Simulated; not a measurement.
# 1T-CaI2 monolayer in a perpendicular field

Wanted: the out-of-plane response of the 1T-CaI2 monolayer. A positive field points along +c.

Method: plane-wave DFT, PBE-D3(BJ), built-in PAW.

**1. The structure**

The cell holds 3 atoms: 2 I and 1 Ca. Cell: a = 4.550 Å, b = 4.550 Å, c = 37.424 Å, α = 90.0°, β = 90.0°, γ = 120.0°. Vacuum lies along c.

**2. Relaxation**

The starting cell is a guess, so the in-plane lattice and the atoms are relaxed first, with the slab cut off from its images along the normal.

input.yaml

```yaml
crystal:
  lattice:
    - [4.55, 0.0, 0.0]
    - [-2.275, 3.9404155872, 0.0]
    - [0.0, 0.0, 37.4235946791]
  atoms:
    - { symbol: I, position: [0.6666666667, 0.3333333333, 0.4569309856] }
    - { symbol: Ca, position: [0.0, 0.0, 0.5] }
    - { symbol: I, position: [0.3333333333, 0.6666666667, 0.5430690144] }
  periodic: [true, true, false]
kpoints:
  mp_grid: { grid: [12, 12, 1] }
hamiltonian:
  xc: pbe
  dispersion: d3bj
scf:
  occupations: { method: fermi_dirac, width: 0.05 }
  convergence: { dr2_threshold: 1.0e-09 }
relax:
  f_tol: 0.004
  max_steps: 90
  cell: {}
output:
  write_potential: true
  write_density: true
  volumetric_format: npy
```

Run with:

```console
$ dft run input.yaml --threads 2 --pin off --max-ram 3072MiB --backend cpu --events-out ev --progress --plain --runs-dir out
```

Numbers of over 12 decimals in the logs are rounded to 6 here.

What it wrote:

```text
Warning: relax.cell: scf.convergence.dr2_threshold = 1e-9 eV is looser than the 1.71562433102e-10 eV advised for a relaxation that steers and ends on the stress (1e-10 eV for each atom of the cell: 3, times the square of relax.cell.stress_2d_tol = 0.05 N/m over 13.2 Å (the atoms' height at the walk's start and 5 Å past either face), 3.781e-2 GPa, over a crystal's default 0.05). What an SCF threshold leaves in a stress goes as its square root, and in the free energy as the threshold itself, and one threshold admits the most on a small cell: [figures from the program's tests cut] Set scf.convergence.dr2_threshold to 1.71562433102e-10 eV or tighter. [rest of the remark cut]
Engine: dft, x86_64-unknown-linux-gnu
Pseudopotentials: kind: paw
Pseudopotential: I, paw, valence charge 17, recommended cutoff 420 eV (normal), I.paw
Pseudopotential: Ca, paw, valence charge 10, recommended cutoff 420 eV (normal), Ca.paw
Functional definition: PBE
  parameter kappa = 0.804
  parameter beta = 0.066725
  exchange = pbe_x(kappa = kappa, mu = beta*pi^2/3)
  correlation = pbe_c(beta = beta)
Crystal: 3 atoms, lattice volume = 670.964 Å³
Basis set: ecut = 420 eV, 13151 PW (Γ), exchange–correlation on 64×64×512 points (8 copies of the dense FFT grid, shifted against one another)
Bands: 27, of which v1, the nominal top of the filled ones, is band 22 counted from 1 (21 counted from 0)
Symmetry: 12 space group operations
Space group: P-3m1 (ITA 164), of the structure as read, at distance tolerance 8.8e-5 Å
k-points: 19 of 144
Non-local potential: I, projectors of the file, l = 0: 2, l = 1: 2, l = 2: 2, l = 3: 2
Non-local potential: Ca, projectors of the file, l = 0: 3, l = 1: 2, l = 2: 2
PAW form: soft (Blöchl's): semilocal exchange-correlation on the pseudo side does not see the compensation charge
PAW one-centre angular grid: I, 590 points (default); XC on 64 Gauss nodes
PAW one-centre angular grid: Ca, 110 points (default); XC on 64 Gauss nodes
Initial density: superposition of atomic densities (neutral atoms: chi_scale 0, normalization atom), corrected by the library's trained network
Initial wavefunctions: pseudopotential atomic-orbital guess
Functional: x = pbe(κ = 0.804, μ = 0.219515), c = pbe(β = 0.066725)
SCF iter   1: F=—  HF=-16848.170067 eV  |F-HF|=—  |Δ(HF+E_count)|=         —  Δρ=2.98e-4  dr2=1.10e-3  ethr=1.77e-3  ⟨swp⟩=22.5  Hψ=5228  notcnv=0
preconditioner: auto → Resta (q_TF=auto, 1.733 Å⁻¹)  ε∞=1.4  [insulator: Δε(μ)=4.067 eV  Ē_g=8.848 eV  σ=0.050 eV  W_gap=1.00  n_scr=74 (ndim 8)  ℏωp=5.7 eV  f_vac=0.807  D(μ)=0.00/eV (n_scr^D=0)  ε∞_Penn≈1.4  vacuum switching on, ρ_ref=5.7e-3 e/Å³]
SCF iter   2: F=—  HF=-16848.170923 eV  |F-HF|=—  |Δ(HF+E_count)|=   8.56e-4  Δρ=1.29e-4  dr2=1.37e-4  ethr=2.50e-6  ⟨swp⟩=4.2  Hψ=1535  notcnv=0  defer=19
SCF iter   3: F=—  HF=-16848.171296 eV  |F-HF|=—  |Δ(HF+E_count)|=   3.73e-4  Δρ=4.40e-5  dr2=1.81e-5  ethr=3.12e-7  ⟨swp⟩=3.4  Hψ=1008  notcnv=0  defer=19
SCF iter   4: F=—  HF=-16848.171312 eV  |F-HF|=—  |Δ(HF+E_count)|=   1.58e-5  Δρ=1.77e-5  dr2=3.34e-6  ethr=4.12e-8  ⟨swp⟩=4.0  Hψ=1049  notcnv=0  defer=19
SCF iter   5: F=—  HF=-16848.171459 eV  |F-HF|=—  |Δ(HF+E_count)|=   1.47e-4  Δρ=6.45e-6  dr2=2.77e-7  ethr=7.60e-9  ⟨swp⟩=3.5  Hψ=1046  notcnv=0  defer=19
SCF iter   6: F=—  HF=-16848.171459 eV  |F-HF|=—  |Δ(HF+E_count)|=   3.56e-7  Δρ=1.15e-6  dr2=8.72e-9  ethr=6.29e-10  ⟨swp⟩=3.1  Hψ=756  notcnv=0  defer=19
SCF iter   7: F=-16848.171459 eV  HF=-16848.171459 eV  |F-HF|=5.94e-9  |Δ(HF+E_count)|=   5.22e-8  Δρ=2.55e-7  dr2=3.54e-10  ethr=2.27e-12  ⟨swp⟩=11.5  Hψ=3566  notcnv=0
SCF 1 converged in 7 iterations: F = -16848.171459 eV  dr2 = 3.54e-10
  greatest PAW one-centre occupation: 0.999 electrons in one spin orbital (limit 2), on the I atom at site 2 (counted from 0), in its partial waves of l = 2
relax step   1: F+E_penalty+E_count = -16848.17145938 eV  Δ(F+E_penalty+E_count) = +0.000e0 eV  max|allowed force component| = 4.672e-1 eV/Å  Δτ_max = 0.0000 Å  P = +0.441 N/m  Ω = 670.964 Å³  fix = [c, alpha, beta]  reactions: c +0.000 N/m  (7 SCF iters, accepted)
Crystal: 3 atoms, lattice volume = 660.165 Å³
Basis set: ecut = 420 eV, 12899 PW (Γ), exchange–correlation on 64×64×512 points (8 copies of the dense FFT grid, shifted against one another)
Initial density: handed on by an earlier stage of this run
Initial wavefunctions: those handed on with the density
iter 1 solved again at ethr=1.84e-4 eV; its pass at ethr=3.10e-3 eV (dr2=8.10e-2 eV) is discarded
SCF iter   1: F=—  HF=-16848.243547 eV  |F-HF|=—  |Δ(HF+E_count)|=         —  Δρ=2.20e-3  dr2=7.16e-2  ethr=1.84e-4  ⟨swp⟩=2.2  Hψ=3986  notcnv=0
preconditioner: auto → Resta (q_TF=auto, 1.737 Å⁻¹)  ε∞=1.4  [insulator: Δε(μ)=4.008 eV  Ē_g=8.812 eV  σ=0.050 eV  W_gap=1.00  n_scr=62 (ndim 8)  ℏωp=5.8 eV  f_vac=0.796  D(μ)=0.00/eV (n_scr^D=0)  ε∞_Penn≈1.4  vacuum switching on, ρ_ref=5.6e-3 e/Å³]
SCF iter   2: F=—  HF=-16848.230310 eV  |F-HF|=—  |Δ(HF+E_count)|=   1.32e-2  Δρ=1.17e-3  dr2=1.07e-2  ethr=1.63e-4  ⟨swp⟩=4.7  Hψ=1071  notcnv=0  defer=2
SCF iter   3: F=—  HF=-16848.228350 eV  |F-HF|=—  |Δ(HF+E_count)|=   1.96e-3  Δρ=6.26e-4  dr2=1.55e-3  ethr=2.44e-5  ⟨swp⟩=3.6  Hψ=1125  notcnv=0  defer=2
SCF iter   4: F=—  HF=-16848.228536 eV  |F-HF|=—  |Δ(HF+E_count)|=   1.86e-4  Δρ=1.49e-4  dr2=1.06e-4  ethr=3.52e-6  ⟨swp⟩=2.1  Hψ=645  notcnv=0  defer=2
SCF iter   5: F=—  HF=-16848.228562 eV  |F-HF|=—  |Δ(HF+E_count)|=   2.61e-5  Δρ=1.91e-5  dr2=2.63e-6  ethr=2.41e-7  ⟨swp⟩=3.1  Hψ=901  notcnv=0  defer=2
SCF iter   6: F=—  HF=-16848.228698 eV  |F-HF|=—  |Δ(HF+E_count)|=   1.36e-4  Δρ=5.33e-6  dr2=1.18e-7  ethr=5.98e-9  ⟨swp⟩=3.2  Hψ=953  notcnv=0  defer=2
SCF iter   7: F=—  HF=-16848.228698 eV  |F-HF|=—  |Δ(HF+E_count)|=   1.25e-7  Δρ=1.22e-6  dr2=5.89e-9  ethr=2.68e-10  ⟨swp⟩=3.4  Hψ=1072  notcnv=0  defer=2
SCF iter   8: F=-16848.228698 eV  HF=-16848.228698 eV  |F-HF|=7.06e-10  |Δ(HF+E_count)|=   1.14e-8  Δρ=1.69e-7  dr2=1.81e-10  ethr=2.27e-12  ⟨swp⟩=11.6  Hψ=3438  notcnv=0
SCF 2 converged in 8 iterations: F = -16848.228698 eV  dr2 = 1.81e-10
relax step   2: F+E_penalty+E_count = -16848.22869816 eV  Δ(F+E_penalty+E_count) = -5.724e-2 eV  max|allowed force component| = 1.753e-1 eV/Å  Δτ_max = 0.1944 Å  P = -0.705 N/m  Ω = 660.165 Å³  energy of the carried Pulay correction = +1.465e-4 eV  fix = [c, alpha, beta]  reactions: c -0.000 N/m  (8 SCF iters, accepted)
Crystal: 3 atoms, lattice volume = 656.669 Å³
Basis set: ecut = 420 eV, 12863 PW (Γ), exchange–correlation on 64×64×512 points (8 copies of the dense FFT grid, shifted against one another)
iter 1 solved again at ethr=1.22e-5 eV; its pass at ethr=3.10e-3 eV (dr2=5.39e-3 eV) is discarded
SCF iter   1: F=—  HF=-16848.240879 eV  |F-HF|=—  |Δ(HF+E_count)|=         —  Δρ=5.83e-4  dr2=6.17e-3  ethr=1.22e-5  ⟨swp⟩=2.6  Hψ=3393  notcnv=0
preconditioner: auto → Resta (q_TF=auto, 1.739 Å⁻¹)  ε∞=1.4  [insulator: Δε(μ)=3.830 eV  Ē_g=8.680 eV  σ=0.050 eV  W_gap=1.00  n_scr=62 (ndim 8)  ℏωp=5.8 eV  f_vac=0.799  D(μ)=0.00/eV (n_scr^D=0)  ε∞_Penn≈1.4  vacuum switching on, ρ_ref=5.5e-3 e/Å³]
SCF iter   2: F=—  HF=-16848.239646 eV  |F-HF|=—  |Δ(HF+E_count)|=   1.23e-3  Δρ=2.73e-4  dr2=9.29e-4  ethr=1.22e-5  ⟨swp⟩=3.8  Hψ=1187  notcnv=0
SCF iter   3: F=—  HF=-16848.239436 eV  |F-HF|=—  |Δ(HF+E_count)|=   2.10e-4  Δρ=1.44e-4  dr2=7.43e-5  ethr=2.11e-6  ⟨swp⟩=3.4  Hψ=1069  notcnv=0
SCF iter   4: F=—  HF=-16848.239417 eV  |F-HF|=—  |Δ(HF+E_count)|=   1.90e-5  Δρ=2.44e-5  dr2=2.64e-6  ethr=1.69e-7  ⟨swp⟩=2.1  Hψ=666  notcnv=0
SCF iter   5: F=—  HF=-16848.239562 eV  |F-HF|=—  |Δ(HF+E_count)|=   1.45e-4  Δρ=3.58e-6  dr2=7.80e-8  ethr=6.00e-9  ⟨swp⟩=2.6  Hψ=833  notcnv=0
SCF iter   6: F=—  HF=-16848.239562 eV  |F-HF|=—  |Δ(HF+E_count)|=   1.28e-7  Δρ=1.19e-6  dr2=8.12e-9  ethr=1.77e-10  ⟨swp⟩=3.4  Hψ=1117  notcnv=0
SCF iter   7: F=-16848.239562 eV  HF=-16848.239562 eV  |F-HF|=1.70e-9  |Δ(HF+E_count)|=   8.37e-9  Δρ=2.30e-7  dr2=2.41e-10  ethr=2.27e-12  ⟨swp⟩=11.2  Hψ=3388  notcnv=0
SCF 3 converged in 7 iterations: F = -16848.239562 eV  dr2 = 2.41e-10
relax step   3: F+E_penalty+E_count = -16848.23956228 eV  Δ(F+E_penalty+E_count) = -1.086e-2 eV  max|allowed force component| = 2.503e-2 eV/Å  Δτ_max = 0.0380 Å  P = -0.368 N/m  Ω = 656.669 Å³  energy of the carried Pulay correction = +1.944e-4 eV  fix = [c, alpha, beta]  reactions: c -0.000 N/m  (7 SCF iters, accepted)
[...]
relax step   4: F+E_penalty+E_count = -16848.24274735 eV  Δ(F+E_penalty+E_count) = -3.185e-3 eV  max|allowed force component| = 1.683e-2 eV/Å  Δτ_max = 0.0006 Å  P = -0.171 N/m  Ω = 649.825 Å³  energy of the carried Pulay correction = +2.890e-4 eV  fix = [c, alpha, beta]  reactions: c -0.000 N/m  (7 SCF iters, accepted)
[...]
relax step   5: F+E_penalty+E_count = -16848.24472233 eV  Δ(F+E_penalty+E_count) = -1.975e-3 eV  max|allowed force component| = 1.987e-2 eV/Å  Δτ_max = 0.0145 Å  P = +0.006 N/m  Ω = 640.418 Å³  energy of the carried Pulay correction = +4.206e-4 eV  fix = [c, alpha, beta]  reactions: c +0.000 N/m  (7 SCF iters, accepted)
[...]
relax step   6: F+E_penalty+E_count = -16848.24489132 eV  Δ(F+E_penalty+E_count) = -1.690e-4 eV  max|allowed force component| = 1.390e-3 eV/Å  Δτ_max = 0.0071 Å  P = -0.005 N/m  Ω = 639.106 Å³  energy of the carried Pulay correction = +4.391e-4 eV  fix = [c, alpha, beta]  reactions: c -0.000 N/m  (6 SCF iters, accepted)
Basis set: ecut = 420 eV, 12539 PW (Γ), exchange–correlation on 60×60×512 points (8 copies of the dense FFT grid, shifted against one another)
Initial wavefunctions: pseudopotential atomic-orbital guess (no wavefunctions were taken with the density)
iter 1 solved again at ethr=3.74e-7 eV; its pass at ethr=3.10e-3 eV (dr2=1.65e-4 eV) is discarded
SCF iter   1: F=—  HF=-16848.244298 eV  |F-HF|=—  |Δ(HF+E_count)|=         —  Δρ=1.56e-5  dr2=2.26e-7  ethr=3.74e-7  ⟨swp⟩=5.6  Hψ=6656  notcnv=0
preconditioner: auto → Resta (q_TF=auto, 1.747 Å⁻¹)  ε∞=1.4  [insulator: Δε(μ)=3.786 eV  Ē_g=8.789 eV  σ=0.050 eV  W_gap=1.00  n_scr=62 (ndim 8)  ℏωp=5.9 eV  f_vac=0.798  D(μ)=0.00/eV (n_scr^D=0)  ε∞_Penn≈1.4  vacuum switching on, ρ_ref=5.6e-3 e/Å³]
SCF iter   2: F=—  HF=-16848.244434 eV  |F-HF|=—  |Δ(HF+E_count)|=   1.36e-4  Δρ=7.57e-6  dr2=5.42e-8  ethr=5.13e-10  ⟨swp⟩=4.4  Hψ=1395  notcnv=0
SCF iter   3: F=—  HF=-16848.244434 eV  |F-HF|=—  |Δ(HF+E_count)|=   5.80e-8  Δρ=1.12e-6  dr2=2.22e-8  ethr=1.23e-10  ⟨swp⟩=2.4  Hψ=961  notcnv=0
SCF iter   4: F=-16848.244434 eV  HF=-16848.244434 eV  |F-HF|=5.28e-10  |Δ(HF+E_count)|=   4.47e-9  Δρ=5.05e-7  dr2=6.76e-10  ethr=2.27e-12  ⟨swp⟩=15.9  Hψ=4664  notcnv=0
SCF 7 converged in 4 iterations: F = -16848.244434 eV  dr2 = 6.76e-10
relax step   7: F+E_penalty+E_count = -16848.24443379 eV  Δ(F+E_penalty+E_count) = +4.575e-4 eV  max|allowed force component| = 1.370e-3 eV/Å  Δτ_max = 0.0000 Å  P = -0.005 N/m  Ω = 639.106 Å³  fix = [c, alpha, beta]  reactions: c -0.000 N/m  stress off target by 5.44e-3 N/m on what of the cell is left free  SCF on the basis re-selected at this cell (its energy is not comparable with the rows above)  (4 SCF iters)
basis re-selected at this cell: Δ(F+E_penalty+E_count) = +4.575e-4 eV, ΔP = +0.000 N/m vs the last step (what re-selecting the basis moved, of the pressure what is left beyond the Pulay correction that the steps carried, after the strain that the cell walked since its last selection, with what the two solves' SCF thresholds leave and, on support functions, any second-order correction that the steps lacked; it is no measure of the basis error at this ecutwfc). The dense FFT grid was sized anew with the basis: this SCF ran on 30×30×256 points, the steps before it on 32×32×256, so part of this shift can come from that change (see relax.cell in the input reference). [rest of the remark cut]
WARN: The output density's exchange-correlation potential varies sharply where the density is thin. Do not read a vacuum level from v_tot or v_xc, or from such a field of the output density. On a cell that repeats whose density bears no net charge and no dipole along the vacuum's axis use v_es (v_loc + v_h of the components); under efield.dipole_correction with no amplitude use v_es + v_field, which holds any externa [...]
SCF converged after 4 iterations
Free energy (F): -16848.244434 eV
Harris-Foulkes:  -16848.244434 eV  (|F-HF|=5.28e-10)
Internal energy: -16848.244434 eV  (E = F + TS)
E sigma→0 (E₀):  -16848.244434 eV
Fermi energy:    -4.751797 eV
--- Per-component energies (eV) ---
  E_band       = -1415.824477
  E_kinetic    = 655.287367
  E_local      = -81334.060189  (includes V_loc(G=0)·N_el)
  E_nonlocal   = -117.103586
  E_hartree    = 40354.229813
  E_xc         = -393.554696
  E_vxc        = -428.586763  (∫ρ·V_xc dr)
  E_paw        = -10492.081674  (= ΣΔE_a)
  E_vpaw       = -899.820720  (= ΣTr[D̂ρ^β])
  E_aug_tail   = -0.000030  (compensation charges beyond the density's cutoff)
  E_ewald      = 34479.680652
  E_disp       = -0.642090  (pairwise vdW)
  E_smearing   = -0.000000  (= −TS)
  E_closure    = 0.000000  (closes the sum)
  Σ components = -16848.244434   (vs F -16848.244434, Δ=0.00e0)
--- Forces (eV/Å), atoms counted from 1 ---
  atom   1  I     -0.00000000    -0.00000000    -0.00136974
  atom   2  Ca     0.00000000    -0.00000000     0.00000000
  atom   3  I      0.00000000     0.00000000     0.00136974
  max |Σ_I F_I| component: 2.89e-19 eV/Å
--- 2D stress c σ (N/m, compression-positive) ---
       -0.005436       0.000000      -0.000000
        0.000000      -0.005436      -0.000000
       -0.000000      -0.000000      -0.000000
  P = ½ c Tr σ = -0.0054 N/m
--- Band table (eV; the first three rows and the last of 19) ---
  k-point 0: bands = [... 18 lower, -7.2740, -7.0942, -6.6374, -6.6374, -2.0838, -2.0037, -2.0037, -1.7207, ... 1 higher]
  k-point 1: bands = [... 18 lower, -7.2827, -6.9930, -6.8278, -6.6854, -2.1021, -1.9274 (-1.9274°), -1.9083 (-1.9083°), -1.6193, ... 1 higher]
  k-point 2: bands = [... 18 lower, -7.3058, -7.2587, -6.9460, -6.8105, -2.2862, -1.7286, -1.7200, -1.3595, ... 1 higher]
  k-point 18: bands = [... 18 lower, -8.3044, -7.7710, -7.4225, -7.4225, -1.6838, -1.5530, -1.5530, -0.6268, ... 1 higher]
  ° read free of the cell's end (the report's vacuum.weakly_bound_levels)
--- Relaxed structure (6 steps of the walk, 6 accepted, 1 SCFs on fresh bases) ---
  F+E_penalty+E_count = -16848.24443379 eV   max|allowed force component| = 1.370e-3 eV/Å   (the final SCF, on the basis selected at the relaxed cell)
  cell:  # Å, volume = 639.1063 Å³
    - [4.440670, 0.0, 0]
    - [-2.220335, 3.845733, 0]
    - [0, 0, 37.4235946791]
  atoms:
    - { symbol: I, position: [0.666667, 0.333333, 0.452189] }
    - { symbol: Ca, position: [0, 0, 0.500000] }
    - { symbol: I, position: [0.333333, 0.666667, 0.547811] }
```

It took 3.4 min on 2 threads of Intel Xeon at 2.50GHz (Skylake/Cascade Lake), shared host; peak memory 0.91 GiB; 4.7 min of CPU time.

Step by step:

| step | energy less that of the first step (eV) | largest force component (eV/Å) | volume (Å³) |
| --- | --- | --- | --- |
| 1 | 0.0000 | 0.4672 | 670.96 |
| 2 | -0.0572 | 0.1753 | 660.17 |
| 3 | -0.0681 | 0.0250 | 656.67 |
| 4 | -0.0713 | 0.0168 | 649.83 |
| 5 | -0.0733 | 0.0199 | 640.42 |
| 6 | -0.0734 | 0.0014 | 639.11 |
| 7* | -0.0730 | 0.0014 | 639.11 |

Relaxation steps marked * repeat the geometry before them on a plane-wave basis chosen anew for their cell, so energy and pressure can jump there.

Forces are held to the 12 operations that the run works with; a distortion that breaks them can't arise in this run.

| cell as run | before | after | change |
| --- | --- | --- | --- |
| a (Å) | 4.550 | 4.441 | -2.4 % |
| b (Å) | 4.550 | 4.441 | -2.4 % |

The atoms that moved most (Å, along periodic axes as changes of fractional coordinates times the final cell, across vacuum about the mean position):

| atom | dx | dy | dz | length |
| --- | --- | --- | --- | --- |
| I1 | 0.000 | 0.000 | -0.177 | 0.177 |
| I3 | 0.000 | 0.000 | 0.177 | 0.177 |

The relaxed structure:

```xyz
3
Lattice="4.4407 0.0000 0.0000 -2.2203 3.8457 0.0000 0.0000 0.0000 37.4236" Properties=species:S:1:pos:R:3
I     2.2203    1.2819   16.9225
Ca    0.0000    0.0000   18.7118
I     0.0000    2.5638   20.5011
```

Numbers from this step:

* gap on the k-mesh: 3.786 eV

The lattice constant a goes from 4.550 to 4.441 Å.

[end of part 1 of 2]

[Logs are printed without paths, hosts, clocks, repeated set-up lines and the standing remarks that a program may print on its own settings, such as how far it seeks lower states.]

[Hosts, paths, dates, database ids (printed as entryN), source tags and the programs' standing remarks are cut or masked in the printed files.]

[Maps of the electrostatic potential energy from the program leave out the sawtooth potential of an applied field or a dipole correction, so their vacuum need not be flat; planar profiles and work functions include it.]
